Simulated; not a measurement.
**Au(111) / 4 layers Pt(111) / Au(111): conductance against the thread count**

Wanted: the least effort in the thread count that serves for the transmission of Au(111) / 4 layers Pt(111) / Au(111).

Program: an electronic-structure code. Level of theory: plane-wave DFT, PBE, PAW files; ballistic transport by layer matching (Landauer), zero bias. Results are calculated unless marked as measured.

### Step 1. The structure

The cell holds 12 atoms: 8 Au and 4 Pt. Its edges and angles: a = 2.884 Å, b = 2.884 Å, c = 27.212 Å, α = 90.0°, β = 90.0°, γ = 120.0°. It derives from Au and Pt. Regions: lead, 8 atoms (8 Au); films, 4 atoms (4 Pt). The structure is stacked along c, and the current runs across the ab planes.

### Step 2. Rung 1

This rung of a ladder sets the thread count to 1. Energies from -0.27 to 0.27 eV in steps of 0.036 eV cover the slope of the Fermi function at 300 K, so the program can form a conductance.

Input file input.yaml:

```yaml
crystal:
  lattice:
    - [2.8837582304, 0.0, 0.0]
    - [-1.4418791152, 2.4974078859, 0.0]
    - [0.0, 0.0, 27.2120769994]
  atoms:
    - { symbol: Au, position: [0.0, 0.0, 0.043263488] }
    - { symbol: Au, position: [0.3333333333, 0.6666666667, 0.1297904641] }
    - { symbol: Au, position: [0.6666666667, 0.3333333333, 0.2163174402] }
    - { symbol: Au, position: [0.0, 0.0, 0.3028444162] }
    - { symbol: Pt, position: [0.3333333333, 0.6666666667, 0.3845809282] }
    - { symbol: Pt, position: [0.6666666667, 0.3333333333, 0.4615269761] }
    - { symbol: Pt, position: [0.0, 0.0, 0.5384730239] }
    - { symbol: Pt, position: [0.3333333333, 0.6666666667, 0.6154190718] }
    - { symbol: Au, position: [0.6666666667, 0.3333333333, 0.6971555838] }
    - { symbol: Au, position: [0.0, 0.0, 0.7836825598] }
    - { symbol: Au, position: [0.3333333333, 0.6666666667, 0.8702095359] }
    - { symbol: Au, position: [0.6666666667, 0.3333333333, 0.956736512] }
kpoints:
  mp_grid: { grid: [13, 13, 1] }
hamiltonian:
  xc: pbe
scf:
  occupations: { method: fermi_dirac, width: 0.1 }
output:
  transmission:
    leads: [[0, 1]]
    kmesh: [20, 20]
    e_range: [-0.27, 0.27]
    de: 0.036
```

The run is started by

```bash
> dft run input.yaml --threads 1 --pin off --max-ram 12288MiB --backend cpu --events-out ev --progress --plain --runs-dir out
```

Numbers of over 12 decimals in the logs are rounded to 6 here.

Log:

```text
Engine: dft, aarch64-unknown-linux-gnu
Pseudopotentials: kind: paw
Pseudopotential: Au, paw, valence charge 19, recommended cutoff 420 eV (normal), Au.paw
Pseudopotential: Pt, paw, valence charge 18, recommended cutoff 420 eV (normal), Pt.paw
Functional definition: PBE
  parameter kappa = 0.804
  parameter beta = 0.066725
  exchange = pbe_x(kappa = kappa, mu = beta*pi^2/3)
  correlation = pbe_c(beta = beta)
Crystal: 12 atoms, lattice volume = 195.979 Å³
Basis set: ecut = 420 eV, 3823 PW (Γ)
Bands: 135, of which v1, the nominal top of the filled ones, is band 112 counted from 1 (111 counted from 0)
Symmetry: 12 space group operations
Space group: P-3m1 (ITA 164), of the structure as read, at distance tolerance 5.8e-5 Å
k-points: 21 of 169
Non-local potential: Au, projectors of the file, l = 0: 3, l = 1: 2, l = 2: 2, l = 3: 1
Non-local potential: Pt, projectors of the file, l = 0: 3, l = 1: 2, l = 2: 2, l = 3: 1
PAW form: soft (Blöchl's): semilocal exchange-correlation on the pseudo side does not see the compensation charge
PAW one-centre angular grid: Au, 590 points (default); XC on 64 Gauss nodes
PAW one-centre angular grid: Pt, 590 points (default); XC on 64 Gauss nodes
Initial density: superposition of atomic densities (neutral atoms: chi_scale 0, normalization atom), corrected by the library's trained network
Initial wavefunctions: pseudopotential atomic-orbital guess
Functional: x = pbe(κ = 0.804, μ = 0.219515), c = pbe(β = 0.066725)
SCF iter   1: F=—  HF=-155286.187857 eV  |F-HF|=—  |Δ(HF+E_count)|=         —  Δρ=3.27e-3  dr2=2.03e-1  ethr=1.77e-3  ⟨swp⟩=5.2  Hψ=9140  notcnv=0  defer=145
preconditioner: auto → Kerker (q_TF=auto, 2.790 Å⁻¹)  [metal: Δε(μ)=0.053 eV  Ē_g=10.354 eV  σ=0.100 eV  W_gap=0.13  n_scr=90 (ndim 8)  ℏωp=30.0 eV  f_vac=0.000  D(μ)=7.63/eV (n_scr^D=64)]
SCF iter   2: F=—  HF=-155286.194950 eV  |F-HF|=—  |Δ(HF+E_count)|=   7.09e-3  Δρ=1.90e-3  dr2=1.38e-1  ethr=9.04e-5  ⟨swp⟩=1.0  Hψ=3282  notcnv=0  defer=155
SCF iter   3: F=—  HF=-155286.192614 eV  |F-HF|=—  |Δ(HF+E_count)|=   2.34e-3  Δρ=7.19e-4  dr2=2.50e-2  ethr=6.18e-5  ⟨swp⟩=1.0  Hψ=2590  notcnv=0  defer=155
SCF iter   4: F=—  HF=-155286.192163 eV  |F-HF|=—  |Δ(HF+E_count)|=   4.52e-4  Δρ=2.59e-4  dr2=9.44e-4  ethr=1.12e-5  ⟨swp⟩=1.0  Hψ=2590  notcnv=0  defer=155
SCF iter   5: F=—  HF=-155286.192187 eV  |F-HF|=—  |Δ(HF+E_count)|=   2.41e-5  Δρ=7.03e-5  dr2=1.21e-4  ethr=4.22e-7  ⟨swp⟩=1.0  Hψ=2591  notcnv=0  defer=155
SCF iter   6: F=—  HF=-155286.192192 eV  |F-HF|=—  |Δ(HF+E_count)|=   5.43e-6  Δρ=2.68e-5  dr2=1.77e-5  ethr=5.41e-8  ⟨swp⟩=1.2  Hψ=2594  notcnv=0  defer=155
SCF iter   7: F=—  HF=-155286.192664 eV  |F-HF|=—  |Δ(HF+E_count)|=   4.72e-4  Δρ=1.06e-5  dr2=1.91e-6  ethr=7.92e-9  ⟨swp⟩=1.2  Hψ=2675  notcnv=0  defer=156
SCF iter   8: F=—  HF=-155286.192664 eV  |F-HF|=—  |Δ(HF+E_count)|=   1.50e-7  Δρ=3.97e-6  dr2=3.50e-7  ethr=8.51e-10  ⟨swp⟩=1.5  Hψ=2670  notcnv=0  defer=156
SCF iter   9: F=-155286.192664 eV  HF=-155286.192664 eV  |F-HF|=5.28e-8  |Δ(HF+E_count)|=   2.38e-8  Δρ=1.41e-6  dr2=5.49e-8  ethr=4.46e-11  ⟨swp⟩=8.6  Hψ=9582  notcnv=0
SCF 1 converged in 9 iterations: F = -155286.192664 eV  dr2 = 5.49e-8
  greatest PAW one-centre occupation: 1.000 electrons in one spin orbital (limit 2), on the Au atom at site 9 (counted from 0), in its partial waves of l = 0
transmission: 203 of 2024 steps passed
transmission: 405 of 2024 steps passed
[...]
transmission: 2024 of 2024 steps passed
SCF converged after 9 iterations
Free energy (F): -155286.192664 eV
Harris-Foulkes:  -155286.192664 eV  (|F-HF|=5.28e-8)
Internal energy: -155285.941212 eV  (E = F + TS)
E sigma→0 (E₀):  -155286.066938 eV
Entropy (-TS):   -0.251452 eV (-20.954 meV/atom)
Fermi energy:    21.567232 eV
--- Per-component energies (eV) ---
  E_band       = -2156.825596
  E_kinetic    = 7397.592302
  E_local      = -19936.682282  (includes V_loc(G=0)·N_el)
  E_nonlocal   = 1393.482825
  E_hartree    = 8226.772025
  E_xc         = -2875.227492
  E_vxc        = -3418.857582  (∫ρ·V_xc dr)
  E_paw        = -115469.905497  (= ΣΔE_a)
  E_vpaw       = -4045.920054  (= ΣTr[D̂ρ^β])
  E_aug_tail   = 0.012699  (compensation charges beyond the density's cutoff)
  E_ewald      = -34021.985792
  E_smearing   = -0.251452  (= −TS)
  E_closure    = -0.000000  (closes the sum)
  Σ components = -155286.192664   (vs F -155286.192664, Δ=0.00e0)
--- Band table (eV; the first three rows and the last of 21) ---
  k-point 0: bands = [... 108 lower, 19.4629, 19.7643, 19.7806, 19.8313, 19.8313, 20.0162, 20.0162, 20.6968, ... 19 higher]
  k-point 1: bands = [... 108 lower, 19.4661, 19.7416, 19.7583, 19.9765, 20.0796, 20.1392, 20.2833, 20.7239, ... 19 higher]
  k-point 2: bands = [... 108 lower, 19.4828, 19.7403, 19.7895, 20.2065, 20.3011, 20.3634, 20.7998, 21.1559, ... 19 higher]
  k-point 20: bands = [... 108 lower, 23.1726, 23.5008, 23.9028, 24.5387, 24.5787, 24.6123, 24.7158, 24.9874, ... 19 higher]
--- Transmission ---
  basis      : 61 plane waves across, 46 finite elements along
  points     : 44, standing for a mesh of 20 x 20
  filling    : by the input's occupations and mesh, since the crystals that have channels conduct as metals do. If one of these is a semiconductor, that mesh has misplaced its level
  energies   : 16 from -0.270000 to 0.270000 eV about the Fermi level, 0.036000 eV apart; the leads are filled to 0.000000 eV, and channels, transmission and decay are at 0.018000 eV
  crystal 0  : Au1, at the sites [0, 1], period 2.3546 Å, over 18.84 Å; its Hamiltonian steps by up to 9.5 meV
    offset         : up to 0.0000 Å between an atom of the period and one for which it stands
    filled         : 58.1 meV over the level at which it is neutral
    channels       : 8.025000e-1 a spin
    conductance    : 8.6345e14 S/m² at 300 K; may be off by some 0.0 % by where its bands' edges are placed, 7.1 % from the k-mesh, 0.0 % from the distance to neutral
    slowest decay  : 0.0551 /Å at (0.4500, 0.1000)
  junction   : crystal 0 to crystal 0, 0.70 to 25.56 Å
    transmission   : 6.119158e-1 a spin
    conductance    : 6.6391e14 S/m² at 300 K (6.3121e14 on every other point, 6.6352e14 on every other energy)
    error estimate : 0.1 % from the energy spacing and 0.0 % from band edges of the leads and from resonances (wavevectors taken as independent; lower de), 6.5 % from the k-mesh, 4.1 % from the steps of its leads' Hamiltonians or their offsets (lay more layers), 1.1 % from the distance to neutral
    resistance     : 3.4804e-4 Ω µm² beyond half of each lead's own
```

Run time: 2.7 min. Hardware: 1 thread of Arm Neoverse N1, shared host; peak memory 0.67 GiB.

Numbers from this step:

```yaml
free_energy: -155286.1927 eV
energy_at_zero_smearing: -155286.0669 eV
fermi_energy: 21.57 eV
cell_area: 7.202 Å²
step_of_the_lead_s_potential: 9.5 meV
ballistic_conductance_of_the_lead: 8.63e14 S/m²
estimated_errors_of_the_lead_s_conductance: 0, 7.1, 0 % (band edges, k-mesh, distance from neutral)
lead_conductance_per_cell: 0.8026 G₀
conductance_of_the_junction: 6.64e14 S/m²
junction_conductance_per_cell: 0.6171 G₀
estimated_errors_of_the_junction_s_conductance: 0.1, 0, 6.5, 4.1, 1.1 % (energy step, band edges, k-mesh, leads' steps, distance from neutral)
area_resistance_that_the_stack_adds_contact_term_taken_off_spin_by_spin: 0.3480 fΩ m²
```

Per spin. Transmission, zone mean against energy, zero at the Fermi level:

```tsv
energy (eV)	transmission, zone mean
-0.270	0.639
-0.234	0.698
-0.198	0.665
-0.162	0.665
-0.126	0.644
-0.090	0.637
-0.054	0.614
-0.018	0.612
0.018	0.612
0.054	0.635
0.090	0.618
0.126	0.625
0.162	0.620
0.198	0.559
0.234	0.578
0.270	0.583
```

Per spin. The open channels, zone mean, lead stays at 0.802 for energy from -0.27 to 0.27 eV.

Transmission over k1 and k2. At -0.0180 eV from the Fermi level (the log's summary may quote the solved energy on the other side of it).

Ten even steps from '0' (0.000) to '9' (0.999):
```
17899779987100000000
38999989999830000000
09999699699990000000
09999989899999000000
07969989989969700000
07898899799889870000
09999998888999999000
39968978666879869930
18999898600689899981
57999998600068999997
11899989860068989998
30399689786668798699
00009999998888999999
00000789889979988987
00000079699899899697
00000009999989899999
00000000999969969999
30000000389999899998
10000000017899779987
51300000315130000031
```
Columns: k1 (b1) from -0.5 to 0.45; rows upwards: k2 (b2) from -0.5 to 0.45.

The lead's potential steps by 9.5 meV from period to period, small in itself. The program estimates the junction's conductance to 6.5 % from the k-mesh, 1.1 % from the leads' distance from neutral and 4.1 % from their steps.

By hand: 1/G − 1/G_lead = 1/0.6639 − 1/0.8635 = 0.348 fΩ m² with G in 10¹⁵ S/m².

### Step 3. Rung 2

This rung of a ladder sets the thread count to 2.

input.yaml is that of step 2.

The run is started by

```bash
> dft run input.yaml --threads 2 --pin off --max-ram 12288MiB --backend cpu --events-out ev --progress --plain --runs-dir out
```

Log:

```text
[...]
Crystal: 12 atoms, lattice volume = 195.979 Å³
Basis set: ecut = 420 eV, 3823 PW (Γ)
Bands: 135, of which v1, the nominal top of the filled ones, is band 112 counted from 1 (111 counted from 0)
Symmetry: 12 space group operations
[...]
k-points: 21 of 169
[...]
--- Transmission ---
  basis      : 61 plane waves across, 46 finite elements along
  points     : 44, standing for a mesh of 20 x 20
[...]
filled         : 58.1 meV over the level at which it is neutral
    channels       : 8.025000e-1 a spin
[...]
slowest decay  : 0.0551 /Å at (0.4500, 0.1000)
  junction   : crystal 0 to crystal 0, 0.70 to 25.56 Å
    transmission   : 6.119159e-1 a spin
[...]
resistance     : 3.4804e-4 Ω µm² beyond half of each lead's own
[key lines of the parts left out:]
SCF converged after 9 iterations
Free energy (F): -155286.192664 eV
Fermi energy:    21.567232 eV
```

The job ended after 2 min (2 threads; peak memory 0.77 GiB; 2.8 min of CPU time).

Per spin. Table of transmission, zone mean by energy, zero at the Fermi level:

```tsv
energy (eV)	transmission, zone mean
-0.270	0.639
-0.234	0.698
-0.198	0.665
-0.162	0.665
-0.126	0.644
-0.090	0.637
-0.054	0.614
-0.018	0.612
0.018	0.612
0.054	0.635
0.090	0.618
0.126	0.625
0.162	0.620
0.198	0.559
0.234	0.578
0.270	0.583
```

The conductance of the junction is 6.6e14 S/m², 0 % under the 6.6e14 S/m² of the last finished run, within the error estimates, leads' steps apart, of 6.5 and 6.5 %.

### Step 4. Rung 3

This rung of a ladder sets the thread count to 4.

input.yaml is that of step 3.

The run is started by

```bash
> dft run input.yaml --threads 4 --pin off --max-ram 12288MiB --backend cpu --events-out ev --progress --plain --runs-dir out
```

Log:

```text
[...]
Crystal: 12 atoms, lattice volume = 195.979 Å³
Basis set: ecut = 420 eV, 3823 PW (Γ)
Bands: 135, of which v1, the nominal top of the filled ones, is band 112 counted from 1 (111 counted from 0)
Symmetry: 12 space group operations
[...]
k-points: 21 of 169
[...]
--- Transmission ---
  basis      : 61 plane waves across, 46 finite elements along
  points     : 44, standing for a mesh of 20 x 20
[...]
filled         : 58.1 meV over the level at which it is neutral
    channels       : 8.025000e-1 a spin
[...]
slowest decay  : 0.0551 /Å at (0.4500, 0.1000)
  junction   : crystal 0 to crystal 0, 0.70 to 25.56 Å
    transmission   : 6.119158e-1 a spin
[...]
resistance     : 3.4804e-4 Ω µm² beyond half of each lead's own
[key lines of the parts left out:]
SCF converged after 9 iterations
Free energy (F): -155286.192664 eV
Fermi energy:    21.567232 eV
```

Wall time 44 s (4 threads); peak memory 0.98 GiB.

The conductance of the junction is 6.6e14 S/m², 0 % under the 6.6e14 S/m² of the last finished run, within the error estimates, leads' steps apart, of 6.5 and 6.5 %.

### Step 5. Rung 4

This rung of a ladder sets the thread count to 8.

input.yaml is that of step 4.

The run is started by

```bash
> dft run input.yaml --threads 8 --pin off --max-ram 12288MiB --backend cpu --events-out ev --progress --plain --runs-dir out
```

Log:

```text
[...]
Crystal: 12 atoms, lattice volume = 195.979 Å³
Basis set: ecut = 420 eV, 3823 PW (Γ)
Bands: 135, of which v1, the nominal top of the filled ones, is band 112 counted from 1 (111 counted from 0)
Symmetry: 12 space group operations
[...]
k-points: 21 of 169
[...]
--- Transmission ---
  basis      : 61 plane waves across, 46 finite elements along
  points     : 44, standing for a mesh of 20 x 20
[...]
filled         : 58.1 meV over the level at which it is neutral
    channels       : 8.025000e-1 a spin
[...]
slowest decay  : 0.0551 /Å at (0.4500, 0.1000)
  junction   : crystal 0 to crystal 0, 0.70 to 25.56 Å
    transmission   : 6.119159e-1 a spin
[...]
resistance     : 3.4804e-4 Ω µm² beyond half of each lead's own
[key lines of the parts left out:]
SCF converged after 9 iterations
Free energy (F): -155286.192664 eV
Fermi energy:    21.567232 eV
```

Wall time 25 s (8 threads); peak memory 1.3 GiB.

The conductance of the junction is 6.6e14 S/m², 0 % under the 6.6e14 S/m² of the last finished run, within the error estimates, leads' steps apart, of 6.5 and 6.5 %.

### Step 6. The ladder

Times are wall times on the hardware named with each run. The runs compared:

```tsv
no.	rung	conductance of the junction (S/m²)	area resistance that the stack adds (contact term taken off, spin by spin) (fΩ m²)	time	memory (GiB)
1	1	6.64e14	0.3480	2.7 min	0.67
2	2	6.64e14	0.3480	2 min	0.77
3	4	6.64e14	0.3480	44 s	0.98
4	8	6.64e14	0.3480	25 s	1.3
```

The runs together. Transmission, zone mean, 1 = 2 = 4 = 8 against energy, zero at the Fermi level:

```tsv
energy (eV)	transmission, zone mean, 1 = 2 = 4 = 8
-0.270	0.639
-0.234	0.698
-0.198	0.665
-0.162	0.665
-0.126	0.644
-0.090	0.637
-0.054	0.614
-0.018	0.612
0.018	0.612
0.054	0.635
0.090	0.618
0.126	0.625
0.162	0.620
0.198	0.559
0.234	0.578
0.270	0.583
```

### Step 7. Summary of results

- conductance, thread count 1: 0.6639×10¹⁵ S/m²
- conductance, thread count 2: 0.6639×10¹⁵ S/m²
- conductance, thread count 4: 0.6639×10¹⁵ S/m²
- conductance, thread count 8: 0.6639×10¹⁵ S/m²

In words: Over the ladder the conductance spans 0 %. From 1 to 8 threads the wall time goes from 2.7 min to 25 s, a factor of 6.4; the host was shared, so this is rough. The conductance moves by 0 % at most.

[Logs are printed without paths, hosts, clocks, repeated set-up lines and the standing remarks that a program may print on its own settings, such as how far it seeks lower states.]

[Hosts, paths, dates, database ids (printed as entryN), source tags and the programs' standing remarks are cut or masked in the printed files.]
